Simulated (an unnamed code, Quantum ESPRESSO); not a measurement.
# KNaF2 (invented, alpha-NaFeO2 type): band edges in two programs, part 4 of 6

Wanted: the same band-edge quantities of KNaF2 (invented, alpha-NaFeO2 type) from two programs at one cell.

Quantum ESPRESSO 7.5 and the unnamed code; DFT PBEsol, scalar-relativistic, plane waves, GBRV ultrasoft pseudopotentials (the session's first sound run).

So far. Step 4 (Effective masses, Quantum ESPRESSO): The refined gap is 6.066 eV, within a few meV of the value on the ground-state mesh. Step 6 (Deformation potentials, Quantum ESPRESSO): One per cent more volume, by uniform scaling, moves the gap of 6.07 eV by -48 meV.

### Step 7. Zone-centre phonons and dielectric response, Quantum ESPRESSO

The response to fields and displacements at Γ gives ε∞, the Born charges and the optical modes.

This step: DFT PBEsol, scalar-relativistic, plane waves, GBRV ultrasoft pseudopotentials (Quantum ESPRESSO 7.5).

File ph.in:

```
phonons
 &inputph
    prefix='x',
    outdir='./tmp',
    fildyn='g.dyn',
    tr2_ph=1.0d-16,
    epsil=.true.,
 /
0.000000000 0.000000000 0.000000000
```

File scf.in:

```
 &control
    calculation='scf',
    prefix='x',
    outdir='./tmp',
    pseudo_dir='./pseudo',
    tprnfor=.true.,
    tstress=.true.,
 /
 &system
    ibrav=0,
    nat=4,
    ntyp=3,
    ecutwfc=45.0,
    ecutrho=270.0,
    occupations='fixed',
    nbnd=18,
 /
 &electrons
    conv_thr=1.0d-12,
    mixing_beta=0.7,
    electron_maxstep=100,
 /
ATOMIC_SPECIES
 Na     22.9898  Na.upf
 K      39.0983  K.upf
 F      18.9984  F.upf
CELL_PARAMETERS angstrom
     1.750965022    1.010920127    5.801331318
    -1.750965022    1.010920127    5.801331318
     0.000000000   -2.021840254    5.801331318
ATOMIC_POSITIONS crystal
 Na     0.000000000   0.000000000   0.000000000
 K      0.500000000   0.500000000   0.500000000
 F      0.259784752   0.259784752   0.259784752
 F      0.740215248   0.740215248   0.740215248
K_POINTS automatic
 6 6 6 0 0 0
```

Launch:

```
OMP_NUM_THREADS=1 mpirun -n 4 ph.x -nk 4 -in ph.in > ph.out
```

Log:

```text
[banner, memory and clock lines left out]
Program PHONON v.7.5

     ./tmp/x.save/

     IMPORTANT: XC functional enforced from input :
     Exchange-correlation= PBESOL
                           (   1   4  10   8   0   0   0)
     Any further DFT definition will be discarded
     Please, verify this is what you really want

     G-vector sticks info

     Reading collected, re-writing distributed wavefunctions in ./tmp/

     Number and degeneracy of irreps per q-point
       N         xq(1)         xq(2)         xq(3)   N irreps
       1   0.000000000   0.000000000   0.000000000       8
        1   2   1   1   1   2   2   2

     Calculation of q =    0.0000000   0.0000000   0.0000000

     phonons

     bravais-lattice index     =            0
     lattice parameter (alat)  =      11.6096  a.u.
     unit-cell volume          =     415.7860 (a.u.)^3
     number of atoms/cell      =            4
     number of atomic types    =            3
     kinetic-energy cut-off    =      45.0000  Ry
     charge density cut-off    =     270.0000  Ry
     convergence threshold     =      1.0E-16
     beta                      =       0.7000
     number of iterations used =            4
     Exchange-correlation= PBESOL
                           (   1   4  10   8   0   0   0)

     celldm(1)=   11.60964  celldm(2)=    0.00000  celldm(3)=    0.00000
     celldm(4)=    0.00000  celldm(5)=    0.00000  celldm(6)=    0.00000

     crystal axes: (cart. coord. in units of alat)
               a(1) = (  0.2850  0.1645  0.9443 )
               a(2) = ( -0.2850  0.1645  0.9443 )
               a(3) = (  0.0000 -0.3291  0.9443 )

     reciprocal axes: (cart. coord. in units 2 pi/alat)
               b(1) = (  1.7543  1.0129  0.3530 )
               b(2) = ( -1.7543  1.0129  0.3530 )
               b(3) = (  0.0000 -2.0257  0.3530 )

     Atoms inside the unit cell:

     Cartesian axes

     site n.  atom      mass           positions (alat units)
        1  Na     22.9898   tau(    1) = (    0.00000    0.00000    0.00000  )
        2  K      39.0983   tau(    2) = (    0.00000    0.00000    1.41644  )
        3  F      18.9984   tau(    3) = (    0.00000    0.00000    0.73594  )
        4  F      18.9984   tau(    4) = (   -0.00000   -0.00000    2.09695  )

     Computing dynamical matrix for
                    q = (   0.0000000   0.0000000   0.0000000 )

     13 Sym.Ops. (with q -> -q+G )

     G cutoff =  921.8100  (  31101 G-vectors)     FFT grid: ( 64, 64, 64)
     G cutoff =  614.5400  (  16949 G-vectors)  smooth grid: ( 50, 50, 50)
     number of k points=    32
                       cart. coord. in units 2pi/alat
        k(    1) = (   0.0000000   0.0000000   0.0000000), wk =   0.0092593
        k(    2) = (  -0.0000000  -0.3376218   0.0588328), wk =   0.0555556
        k(    3) = (  -0.0000000  -0.6752436   0.1176656), wk =   0.0555556
        k(    4) = (   0.0000000   1.0128654  -0.1764985), wk =   0.0277778
        k(    5) = (  -0.2923891  -0.1688109   0.1176656), wk =   0.0555556
        k(    6) = (  -0.2923891  -0.5064327   0.1764985), wk =   0.1111111
        k(    7) = (  -0.2923891   1.1816763  -0.1176656), wk =   0.1111111
        k(    8) = (  -0.2923891   0.8440545  -0.0588328), wk =   0.1111111
        k(    9) = (  -0.2923891   0.5064327   0.0000000), wk =   0.0555556
        k(   10) = (  -0.5847781  -0.3376218   0.2353313), wk =   0.0555556
        k(   11) = (  -0.5847781   1.3504872  -0.0588328), wk =   0.1111111
        k(   12) = (  -0.5847781   1.0128654  -0.0000000), wk =   0.0555556
        k(   13) = (   0.8771672   0.5064327  -0.3529969), wk =   0.0277778
        k(   14) = (  -0.0000000   0.0000000   0.1764985), wk =   0.0185185
        k(   15) = (  -0.0000000  -0.3376218   0.2353313), wk =   0.0555556
        k(   16) = (  -0.0000000   1.3504872  -0.0588328), wk =   0.0555556
[...]
k(   25) = (   1.1695562  -0.0000000  -0.1764985), wk =   0.0555556
        k(   26) = (   0.8771672   0.5064327  -0.1764985), wk =   0.0555556
        k(   27) = (  -0.0000000   0.0000000   0.3529969), wk =   0.0185185
        k(   28) = (  -0.0000000   1.6881090   0.0588328), wk =   0.0555556
        k(   29) = (  -0.0000000   1.3504872   0.1176656), wk =   0.0555556
        k(   30) = (   1.4619453   0.8440545  -0.2353313), wk =   0.0555556
        k(   31) = (   1.4619453   0.5064327  -0.1764985), wk =   0.0555556
        k(   32) = (   0.0000000   0.0000000  -0.5294954), wk =   0.0092593

     PseudoPot. # 1 for Na read from file:
     ./pseudo/Na.upf
     Pseudo is Ultrasoft, Zval =  9.0
     Using radial grid of  819 points,  5 beta functions with:
                l(1) =   0
                l(2) =   0
                l(3) =   1
                l(4) =   1
                l(5) =   2
     Q(r) pseudized with  8 coefficients,  rinner =    1.250   1.250   1.250
                                                       1.250   1.250

     PseudoPot. # 2 for K  read from file:
     ./pseudo/K.upf
     Pseudo is Ultrasoft + core correction, Zval =  9.0
     Using radial grid of  841 points,  6 beta functions with:
                l(1) =   0
                l(2) =   0
                l(3) =   1
                l(4) =   1
                l(5) =   2
                l(6) =   2
     Q(r) pseudized with  6 coefficients,  rinner =    1.500   1.500   1.500
                                                       1.500   1.500

     PseudoPot. # 3 for F  read from file:
     ./pseudo/F.upf
     Pseudo is Ultrasoft, Zval =  7.0
     Using radial grid of  799 points,  4 beta functions with:
                l(1) =   0
                l(2) =   0
                l(3) =   1
                l(4) =   1
     Q(r) pseudized with  8 coefficients,  rinner =    0.950   0.950   0.950

     Mode symmetry, D_3d (-3m)  point group:

     Electric field:
     Dielectric constant
     Born effective charges as d Force / d E

     Atomic displacements:
     There are    8 irreducible representations

     Representation     1      1 modes -  To be done

     Representation     2      2 modes -  To be done

     Representation     3      1 modes -  To be done

     Representation     4      1 modes -  To be done

     Representation     5      1 modes -  To be done

     Representation     6      2 modes -  To be done

     Representation     7      2 modes -  To be done

     Representation     8      2 modes -  To be done

     Alpha used in Ewald sum =   2.5000

     Electric Fields Calculation

      thresh= 1.000E-02 alpha_mix =  0.700 |ddv_scf|^2 =  1.914E-08

      thresh= 1.383E-05 alpha_mix =  0.700 |ddv_scf|^2 =  7.555E-09

      thresh= 8.692E-06 alpha_mix =  0.700 |ddv_scf|^2 =  5.055E-10

[...]
Ez  (        0.00000        0.00000       -1.11040 )
           atom    4  F     Mean Z*:       -1.09099
      Ex  (       -1.08128        0.00000        0.00000 )
      Ey  (       -0.00000       -1.08128       -0.00000 )
      Ez  (       -0.00000       -0.00000       -1.11040 )

          Effective charges Sum: Mean:       -0.00194
             -0.00161        0.00000        0.00000
              0.00000       -0.00161       -0.00000
              0.00000       -0.00000       -0.00260

          Effective charges (d Force / dE) in cartesian axis with asr applied:
           atom    1  Na    Mean Z*:        1.06068
      E*x (        1.04740        0.00000        0.00000 )
      E*y (        0.00000        1.04740        0.00000 )
      E*z (        0.00000       -0.00000        1.08724 )
           atom    2  K     Mean Z*:        1.12032
      E*x (        1.11435       -0.00000       -0.00000 )
      E*y (        0.00000        1.11435       -0.00000 )
      E*z (       -0.00000        0.00000        1.13227 )
           atom    3  F     Mean Z*:       -1.09050
      E*x (       -1.08087       -0.00000       -0.00000 )
      E*y (        0.00000       -1.08087       -0.00000 )
      E*z (        0.00000        0.00000       -1.10976 )
           atom    4  F     Mean Z*:       -1.09050
      E*x (       -1.08087        0.00000        0.00000 )
      E*y (       -0.00000       -1.08087        0.00000 )
      E*z (       -0.00000       -0.00000       -1.10976 )

     Representation #   1 mode #   1

     Self-consistent Calculation

      thresh= 1.000E-02 alpha_mix =  0.700 |ddv_scf|^2 =  6.355E-06

      thresh= 2.521E-04 alpha_mix =  0.700 |ddv_scf|^2 =  3.800E-07

      thresh= 6.165E-05 alpha_mix =  0.700 |ddv_scf|^2 =  1.316E-08

      thresh= 1.147E-05 alpha_mix =  0.700 |ddv_scf|^2 =  3.084E-09

      thresh= 5.553E-06 alpha_mix =  0.700 |ddv_scf|^2 =  1.498E-11

      thresh= 3.871E-07 alpha_mix =  0.700 |ddv_scf|^2 =  1.037E-12

      thresh= 1.019E-07 alpha_mix =  0.700 |ddv_scf|^2 =  2.756E-14

      thresh= 1.660E-08 alpha_mix =  0.700 |ddv_scf|^2 =  9.232E-16

[...]
End of self-consistent calculation

     Convergence has been achieved

     Representation #   2 modes #   2   3

     Self-consistent Calculation

[...]
End of self-consistent calculation

     Convergence has been achieved

     Representation #   3 mode #   4

     Self-consistent Calculation

[...]
End of self-consistent calculation

     Convergence has been achieved

     Representation #   4 mode #   5

     Self-consistent Calculation

[...]
End of self-consistent calculation

     Convergence has been achieved

     Representation #   5 mode #   6

     Self-consistent Calculation

[...]
End of self-consistent calculation

     Convergence has been achieved

     Representation #   6 modes #   7   8

     Self-consistent Calculation

[...]
End of self-consistent calculation

     Convergence has been achieved

     Representation #   7 modes #   9  10

     Self-consistent Calculation

[...]
thresh= 6.106E-09 alpha_mix =  0.700 |ddv_scf|^2 =  4.588E-17

     End of self-consistent calculation

     Convergence has been achieved

     Representation #   8 modes #  11  12

     Self-consistent Calculation

      thresh= 1.000E-02 alpha_mix =  0.700 |ddv_scf|^2 =  4.570E-07

      thresh= 6.760E-05 alpha_mix =  0.700 |ddv_scf|^2 =  8.137E-09

      thresh= 9.021E-06 alpha_mix =  0.700 |ddv_scf|^2 =  4.037E-11

      thresh= 6.354E-07 alpha_mix =  0.700 |ddv_scf|^2 =  1.797E-12

      thresh= 1.340E-07 alpha_mix =  0.700 |ddv_scf|^2 =  1.212E-13

      thresh= 3.482E-08 alpha_mix =  0.700 |ddv_scf|^2 =  1.680E-15

      thresh= 4.099E-09 alpha_mix =  0.700 |ddv_scf|^2 =  2.013E-17

     End of self-consistent calculation

     Convergence has been achieved

     Number of q in the star =    1
     List of q in the star:
          1   0.000000000   0.000000000   0.000000000

          Dielectric constant in cartesian axis

          (       1.987697319       0.000000000       0.000000000 )
          (       0.000000000       1.987697318       0.000000000 )
          (       0.000000000       0.000000000       1.991911435 )

          Effective charges (d Force / dE) in cartesian axis without acoustic sum rule applied (asr)

           atom    1  Na    Mean Z*:        1.06020
      Ex  (        1.04700        0.00000        0.00000 )
      Ey  (        0.00000        1.04700        0.00000 )
      Ez  (        0.00000       -0.00000        1.08659 )
           atom    2  K     Mean Z*:        1.11984
      Ex  (        1.11394       -0.00000       -0.00000 )
      Ey  (        0.00000        1.11394       -0.00000 )
      Ez  (        0.00000        0.00000        1.13162 )
           atom    3  F     Mean Z*:       -1.09099
      Ex  (       -1.08128       -0.00000       -0.00000 )
      Ey  (        0.00000       -1.08128       -0.00000 )
      Ez  (        0.00000        0.00000       -1.11040 )
           atom    4  F     Mean Z*:       -1.09099
      Ex  (       -1.08128        0.00000        0.00000 )
      Ey  (       -0.00000       -1.08128       -0.00000 )
      Ez  (       -0.00000       -0.00000       -1.11040 )

          Effective charges Sum: Mean:       -0.00194
             -0.00161        0.00000        0.00000
              0.00000       -0.00161       -0.00000
              0.00000       -0.00000       -0.00260

          Effective charges (d Force / dE) in cartesian axis with asr applied:
           atom    1  Na    Mean Z*:        1.06068
      E*x (        1.04740        0.00000        0.00000 )
      E*y (        0.00000        1.04740        0.00000 )
      E*z (        0.00000       -0.00000        1.08724 )
           atom    2  K     Mean Z*:        1.12032
      E*x (        1.11435       -0.00000       -0.00000 )
      E*y (        0.00000        1.11435       -0.00000 )
      E*z (       -0.00000        0.00000        1.13227 )
           atom    3  F     Mean Z*:       -1.09050
      E*x (       -1.08087       -0.00000       -0.00000 )
      E*y (        0.00000       -1.08087       -0.00000 )
      E*z (        0.00000        0.00000       -1.10976 )
           atom    4  F     Mean Z*:       -1.09050
      E*x (       -1.08087        0.00000        0.00000 )
      E*y (       -0.00000       -1.08087        0.00000 )
      E*z (       -0.00000       -0.00000       -1.10976 )

     Diagonalizing the dynamical matrix

     q = (    0.000000000   0.000000000   0.000000000 )

 **************************************************************************
     freq (    1) =      -0.210792 [THz] =      -7.031277 [cm-1]
     freq (    2) =      -0.179041 [THz] =      -5.972179 [cm-1]
     freq (    3) =      -0.179041 [THz] =      -5.972179 [cm-1]
     freq (    4) =       4.017779 [THz] =     134.018684 [cm-1]
     freq (    5) =       4.017779 [THz] =     134.018684 [cm-1]
     freq (    6) =       5.313256 [THz] =     177.231152 [cm-1]
     freq (    7) =       5.313256 [THz] =     177.231152 [cm-1]
     freq (    8) =       5.972912 [THz] =     199.234885 [cm-1]
     freq (    9) =       5.972912 [THz] =     199.234885 [cm-1]
     freq (   10) =       6.216197 [THz] =     207.350028 [cm-1]
     freq (   11) =       7.354871 [THz] =     245.332093 [cm-1]
     freq (   12) =       8.452680 [THz] =     281.951047 [cm-1]
 **************************************************************************

     Mode symmetry, D_3d (-3m)  point group:

     freq (   1-   1) =         -7.0  [cm-1]   --> A_2u L_2'       I
     freq (   2-   3) =         -6.0  [cm-1]   --> E_u  L_3'       I
     freq (   4-   5) =        134.0  [cm-1]   --> E_u  L_3'       I
     freq (   6-   7) =        177.2  [cm-1]   --> E_g  L_3        R
     freq (   8-   9) =        199.2  [cm-1]   --> E_u  L_3'       I
     freq (  10-  10) =        207.4  [cm-1]   --> A_2u L_2'       I
     freq (  11-  11) =        245.3  [cm-1]   --> A_2u L_2'       I
     freq (  12-  12) =        282.0  [cm-1]   --> A_1g L_1        R
```

ε∞:

```
1.99 0.00 0.00
0.00 1.99 0.00
0.00 0.00 1.99
```

Born charge (rows field, columns displacement), before the sum rule (e), principal values of the symmetric part by kind of site:

```
atom  atoms with these values    low  middle   high   mean
 Na1                        1   1.05    1.05   1.09   1.06
  K2                        1   1.11    1.11   1.13   1.12
  F3                        2  -1.11   -1.08  -1.08  -1.09
```

In full for K2:

```
1.11 0.00 0.00
0.00 1.11 0.00
0.00 0.00 1.13
```

Normalised displacements of the dynamical-matrix file; no sum rule. Modes at Γ, with each element's share of the kinetic energy (negative means imaginary):

```
mode  frequency (cm⁻¹)     symmetry  Na %  K %  F %
   1              -7.0  A_2u L_2' I    23   39   38
   2              -6.0   E_u L_3' I    23   39   38
   3              -6.0   E_u L_3' I    23   39   38
   4             134.0   E_u L_3' I    56   44    1
   5             134.0   E_u L_3' I    56   44    1
   6             177.2    E_g L_3 R     0    0  100
   7             177.2    E_g L_3 R     0    0  100
   8             199.2   E_u L_3' I    21   18   61
   9             199.2   E_u L_3' I    21   18   61
  10             207.4  A_2u L_2' I    12   26   62
  11             245.3  A_2u L_2' I    65   35    0
  12             282.0   A_1g L_1 R     0    0  100
```

Displacements in mode 5 (134.0 cm⁻¹), the largest set to 1:
```
Na1  1.00  0.00  0.00
K2  -0.68  0.00  0.00
F3   0.09  0.00  0.00
F4   0.09  0.00  0.00
```

Displacements in mode 7 (177.2 cm⁻¹), the largest set to 1:
```
Na1  0.00  0.00  0.00
K2   0.00  0.00  0.00
F3   1.00  0.00  0.00
F4  -1.00  0.00  0.00
```

The principal values of the ε∞ are 1.99, 1.99 and 1.99. Mean Born charge (rows field, columns displacement), before the sum rule: Na1 1.06, K2 1.12, F3 -1.09 e.

[end of part 4 of 6]

[Launcher and loader lines and one remark on files are left out of these logs.]

[Logs are printed without paths, hosts, clocks, repeated set-up lines and the standing remarks that a program may print on its own settings, such as how far it seeks lower states.]

[Hosts, paths, dates, database ids (printed as entryN), source tags and the programs' standing remarks are cut or masked in the printed files.]
